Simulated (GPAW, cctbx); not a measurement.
## Bonding in PPdRu as X-rays see it

Question: by how much does bonding change the X-ray structure factors of PPdRu, how firmly does DFT give the change, and what does a routine refinement make of it?

The start was made by putting kin elements into a known structure type; the compound need not exist, or be stable, in this form. All numbers below are calculated.

## 1. Find the equilibrium geometry

The density hangs on the geometry, so cell and atoms are relaxed first, with the symmetry held. The cutoff is set higher than for the density because stress converges slowly with plane waves.

Settings: GPAW 26.7.0, PBE, 570 eV, 5×4×4 k-points (along the axes of the calculation cell), Fermi–Dirac width 0.1 eV, BFGS to 0.03 eV/Å.

```text
cell
1.0
     0.000000000    0.000000000    3.583000000
     6.009000000    0.000000000    0.000000000
    -3.004500000    5.203946651    0.000000000
Pd Ru P
3 3 3
Direct
0.000000000 0.000000000 0.258000000
0.000000000 0.258000000 0.000000000
0.000000000 0.742000000 0.742000000
0.500000000 0.000000000 0.603300000
0.500000000 0.603300000 0.000000000
0.500000000 0.396700000 0.396700000
0.500000000 0.000000000 0.000000000
0.000000000 0.333333333 0.666666667
0.000000000 0.666666667 0.333333333
```

```console
$ OMP_NUM_THREADS=1 mpirun -n 4 gpaw python run.py > gpaw.log
```

```text
BFGS:    0      -57.071593        2.367187
BFGS:    1      -57.299742        2.102762
BFGS:    2      -57.919752        1.063476
BFGS:    3      -58.092961        0.504353
...
BFGS:   14      -58.168082        0.096074
BFGS:   15      -58.170584        0.065795
BFGS:   16      -58.171491        0.027026
cell  3.7922 6.1741 6.1741  120.00 90.00 90.00
volume 125.189 A^3, largest force 0.021 eV/A, largest stress 0.31 GPa
```

After 16 steps the volume has changed by +11.7 % and the energy by -1.100 eV; the largest stress left is 0.31 GPa. It took 4.4 min on 4 cores of Intel(R) Xeon(R) Platinum 8488C (Sapphire Rapids) (shared host), peak memory 1.4 GiB.

Relaxed structure: P-62m (no. 189), a = 6.1741 Å, b = 6.1741 Å, c = 3.7922 Å, α = 90.00°, β = 90.00°, γ = 120.00°.

```
atom  mult.    x       y    z
 Pd1      3    0  0.2657    0
 Ru1      3    0  0.6091  1/2
  P1      1    0       0  1/2
  P2      2  1/3     2/3    0
```

## 2. Density and charge transfer

X-rays see the whole electron density, so the PAW density is rebuilt with its core regions. Subtracting spherical free atoms from the same code cancels the cores and leaves the deformation density Δρ, the part due to bonding.

Settings: PBE, 450 eV, 6×5×5 k-points (along the axes of the calculation cell), Fermi–Dirac width 0.1 eV; primitive cell of 9 atoms.

```console
$ OMP_NUM_THREADS=1 mpirun -n 4 gpaw python run.py > gpaw.log
```

```text
|iter:   1|       0s |  -70.624363 | +0.80 |       |
|iter:   2|       2s |  -63.779752 | -0.55 | -0.90 |
|iter:   3|       3s |  -59.068808 | -0.84 | -1.08 |
...
|iter:  13|      16s |  -57.906866c| -6.56 | -5.17c|
|iter:  14|      17s |  -57.906865c| -7.05 | -5.28c|
|iter:  15|      18s |  -57.906866c| -7.49c| -5.86c|
```

```text
grid (40, 64, 64)  electrons 315.000  moved by bonding 2.441 e
deformation density beyond 0.5 A of the nuclei: max 0.129, min -0.350 e/A^3
atom        x       y       z   Voronoi charge  moment
Pd1    0.0000  0.0000  0.2657      0.304       0.00
Pd2    0.0000  0.2657  0.0000      0.304       0.00
Pd3    0.0000  0.7343  0.7343      0.304       0.00
Ru4    0.5000  0.0000  0.6091     -0.045       0.00
Ru5    0.5000  0.6091  0.0000     -0.045       0.00
Ru6    0.5000  0.3909  0.3909     -0.045       0.00
P 7    0.5000  0.0000  0.0000     -0.311       0.00
P 8    0.0000  0.3333  0.6667     -0.233       0.00
P 9    0.0000  0.6667  0.3333     -0.233       0.00
mean inner potential of superposed free atoms 26.247 V
total magnetic moment 0.000 muB
```

Deformation density in a plane through the shortest contact of the Pd atom at the origin, in 0.01 e/Å³ (clipped at ±99); x from -1.6 to 3.9 Å, y from 2.4 down to -2.4 Å:

```text
  9   5   .   .   .  -1   3   3   1   2   2  -4 -17  -1   . -23
  4  -2  -6   .   .  -6   0   1   1   2   1  -7 -23   .   . -16
  1  -2  -4   0   2   1   1   0   0   1   2  -2 -14 -30   . -21
  1   1   4   9  10   5   2   1   1   1   2   6   3  -9  -9  -6
  1   2   2  -3 -11  -9  -4   1   2  -2  -3   3  10   7   2   1
  2   1  -8 -17   .   9 -11   1   6  -3  -6   .  -2   1   1   1
  2   0 -14 -26   .   . -31   1  10   0   .   .  -7  -4   0   0
  1   2  -7  -8   . -13 -15   1   6  -3  -6   .  -1   2   2   2
 -2   3   1  -4 -13 -16  -7   2   3  -1  -4   3  10   7   2   1
 -1   3   3   2   1   0   1   2   1   0   2   5   3  -9 -12 -11
  1   3   2   1   1   2   2   1   0   0   1  -1 -12 -30   . -28
  3   0  -5  -9 -14  -5   1   2   1   1   1  -3  -9   .   .  10
  0 -13 -17   9 -25 -14  -1   3   0   0   4   3 -15 -25   . -23
```

Atoms in or within 0.15 Å of the plane: Pd (0.0, 0.0), Pd (3.4, -2.0), Pd (3.4, 2.0), P (-0.5, 2.2), P (2.3, 0.0) Å. Dots mark points within about 0.45 Å of a nucleus; large values next to them are atomic features.

P gains most (-0.26 e) and Pd loses most (+0.30 e), in averages over each element's sites, which isn't the order of electronegativity: valence and coordination count too, and Voronoi cells cut space at the midplane whatever the atoms' sizes. Such charges fall far short of formal ones, since overlapping free atoms already put density on their neighbours. Along the shortest contact from the Pd atom at the map's origin, Pd–P at 2.30 Å, Δρ is +0.09 e/Å³ at the midpoint and highest, +0.10, 1.26 Å from Pd (points within 0.5 Å of a nucleus left out): a bond charge, the mark of covalency. At the midpoints of other shortest contacts it is +0.12 (Ru–P, 2.41 Å), +0.03 (Pd–Pd, 2.84 Å), +0.04 (Pd–Ru, 2.84 Å) and +0.02 (Ru–Ru, 3.30 Å) e/Å³. Point values carry grid noise of about 0.01 e/Å³. The run needed 15 iterations, 29 s.

## 3. From the density to structure factors

The Fourier components of Δρ, added to those of the free atoms, give the static X-ray structure factors; the Mott–Bethe relation turns them into the Fourier components V of the potential that fast electrons feel.

```text
static structure factors of the conventional cell: F in electrons, V (Mott-Bethe) in volts
   h  k  l      d  |F| table  |F| free   |F| DFT   change   |V| free  |V| DFT  change %
   1  0  0  5.3469    12.400    12.324    12.163   -0.160     0.515    0.683     32.6
   0  0  1  3.7922    19.476    19.262    18.491   -0.770     0.915    1.321     44.3
   1  0  1  3.0932    29.702    29.556    29.171   -0.385     0.536    0.671     25.2
   1  1  0  3.0871    63.148    62.902    62.441   -0.462     2.026    2.153      6.3
   2  0  0  2.6735    13.482    13.472    13.555    0.083     0.999    0.977     -2.2
   1  1  1  2.3941   158.544   158.330   157.578   -0.752     8.845    9.000      1.8
   2  0  1  2.1851   100.393   100.342    99.769   -0.573     6.186    6.286      1.6
   2  1  0  2.0209   105.048   104.971   104.354   -0.617     5.399    5.492      1.7
   0  0  2  1.8961   222.759   222.694   221.575   -1.118    12.150   12.297      1.2
   1  0  2  1.7871     9.274     9.274     9.230   -0.044     0.414    0.419      1.2
   2  1  1  1.7835    44.412    44.422    44.071   -0.351     2.634    2.675      1.6
   3  0  0  1.7823   137.641   137.637   136.911   -0.726     7.581    7.665      1.1
   1  1  2  1.6157    50.860    50.868    50.838   -0.030     1.692    1.695      0.2
   3  0  1  1.6130     0.745     0.740     0.700   -0.041     0.194    0.198      2.0
```

The largest X-ray change is -1.12 e on 002, 0.5 % of |F|. For electrons V goes as (Z − F)/g², so a change of F counts against Z − F, which is small at low angle and wherever the atoms' terms cancel: |V| of 001 moves by +44.3 % (0.92 to 1.32 V) against -4.0 % in |F|. The last three rows still change by up to 0.73 e; the table stops while the angles are still low. The tabulated Hartree–Fock atoms differ from the free DFT atoms by up to 0.25 e, so the choice of reference atom matters too.

## 4. Convergence

Cutoff and k-mesh: one is changed at a time, to find what the result needs.

```csv
run,ΔF 002 (e),ΔF 001 (e),ΔF 111 (e),q(P) (e),moved (e),time
450 eV 6×5×5,-1.118,-0.770,-0.752,-0.259,2.441,29 s
250 eV 6×5×5,-1.156,-0.764,-0.801,-0.253,2.679,16 s
350 eV 6×5×5,-1.128,-0.771,-0.761,-0.258,2.466,24 s
750 eV 6×5×5,-1.119,-0.769,-0.753,-0.254,2.454,58 s
450 eV 2×2×2,-1.279,-0.752,-0.762,-0.255,2.455,15 s
450 eV 3×3×3,-1.145,-0.768,-0.752,-0.260,2.420,16 s
```

Within 0.02 e of the base on all three: 350 eV 6×5×5 and 750 eV 6×5×5. The largest error, 0.161 e, comes with 450 eV 2×2×2. Times are from shared hosts.

## 5. Refining ordinary atoms against data with bonding

Routine crystallography fits spherical atoms. To see the bias, intensities are simulated from tabulated atoms plus the DFT change ΔF, so that bonding alone can misfit (5818 reflections of the full sphere, merged to the counts below, to 0.45 Å, 1.5 % proportional noise plus counting noise, assumed isotropic U as listed, Δρ smeared by the mean U) and refined with cctbx over different ranges.

```
                    range  data      R1  GooF  U Pd1 (true 0.0061)  U Ru1 (true 0.0062)  U P1 (true 0.009)  U P2 (true 0.009)  largest shift (Å)  Δρ max, min (e/Å³)
                 all data   578  0.0052  1.04               0.0061               0.0062             0.0092             0.0090             0.0001         0.39, -0.39
 low resolution, d > 0.84   103  0.0042  1.20               0.0059               0.0061             0.0088             0.0087             0.0002         0.17, -0.17
     high order, d < 0.75   440  0.0057  1.00               0.0061               0.0062             0.0092             0.0091             0.0002         0.30, -0.32
occupancies free, d > 0.7   167  0.0040  1.08               0.0060               0.0061             0.0090             0.0087             0.0001         0.20, -0.17
```

With all data GooF is 1.04, so at this noise the bonding hardly shows; the top residual peak, near noise level, lies 1.42 Å from Pd and 1.42 Å from Pd, between them. No U is off by more than 3 s.u. at low resolution. With Pd1 held at 1 and the scale free, the other occupancies refine to Ru1 1.000(0.002), P1 1.001(0.007) and P2 1.001(0.006), within three s.u. of full.

## 6. Answer

Bonding moves 2.44 e in the primitive cell of PPdRu and changes the structure factors of the conventional cell in the table above by at most 1.12 e (002, 0.5 %), and among reflections above 2 % of the strongest by up to 4.0 % (001). The shortest bond, Pd–P, has Δρ = +0.09 e/Å³ at its midpoint, a covalent bond charge. Within 0.02 e of the base on all three: 350 eV 6×5×5 and 750 eV 6×5×5. The largest error, 0.161 e, comes with 450 eV 2×2×2. With all data GooF is 1.04, so at this noise the bonding hardly shows. Limits: static density, frozen cores, no spin–orbit coupling.

[Outputs are excerpts: Python notices, other lines and further rows are left out; steps that failed or that the build refused (PBEsol, TPSS) are not shown.]

[Logs are printed without paths, hosts, clocks, repeated set-up lines and the standing remarks that a program may print on its own settings, such as how far it seeks lower states.]
